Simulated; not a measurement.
# Calculated records

## Relaxing Ge(100) slab, H on both faces (72 atoms)

The cell holds 72 atoms: 36 Ge and 36 H. Its edges and angles: a = 12.002 Å, b = 12.002 Å, c = 18.010 Å, α = 90.0°, β = 90.0°, γ = 90.0°. It derives from Ge (diamond-structure). diamond-structure Ge (a = 5.658 A), (100) slab of 4 atomic planes, 3 x 3 surface cells, H on the broken bonds of both faces, 12 A of vacuum; displaced by a Gaussian of 0.02 A; then relaxed. Regions: slab, 36 atoms (36 Ge); hydrogen, 36 atoms (36 H). Vacuum lies along c.

- method: Kohn-Sham DFT, PBE, PAW (set soft_2), plane waves
- program: unnamed code
- settings of one run: cutoff 420 eV, 1×1×1 k-mesh, fixed occupations
- cost: 3 runs, 7 min in all on 4 threads of Arm Neoverse V1, shared host (the runs of this entry)
- notes: One k-point samples the zone, so gaps and level spacings can miss the band edges. The program’s warnings: xc potential rough in thin density.
- energy change in the relaxation: -40.89 meV/atom
- r.m.s. displacement: 0.587 Å
- largest displacement: 1.042 Å
- free energy per atom: -2155.2370 eV/atom
- r.m.s. force component: 0.01249 eV/Å
- spacing of highest filled and lowest empty level: 1.738 eV
- potential in mid-vacuum, over the Fermi level: 5.062 eV
- wall time of the 3 DFT runs: 7 min

Relaxation lowers the energy by 40.9 meV/atom and moves atoms by 0.59 Å r.m.s.; the r.m.s. force component goes from 0.35 to 0.012 eV/Å, and the gap from 1.69 to 1.74 eV. By the final cutoffs no bond was broken or made. From the first step to the last the energy fell by 2.944 eV, and the largest move was 1.04 Å (H39).

[Hosts, paths, dates, database ids (printed as entryN), source tags and the programs' standing remarks are cut or masked in the printed files.]
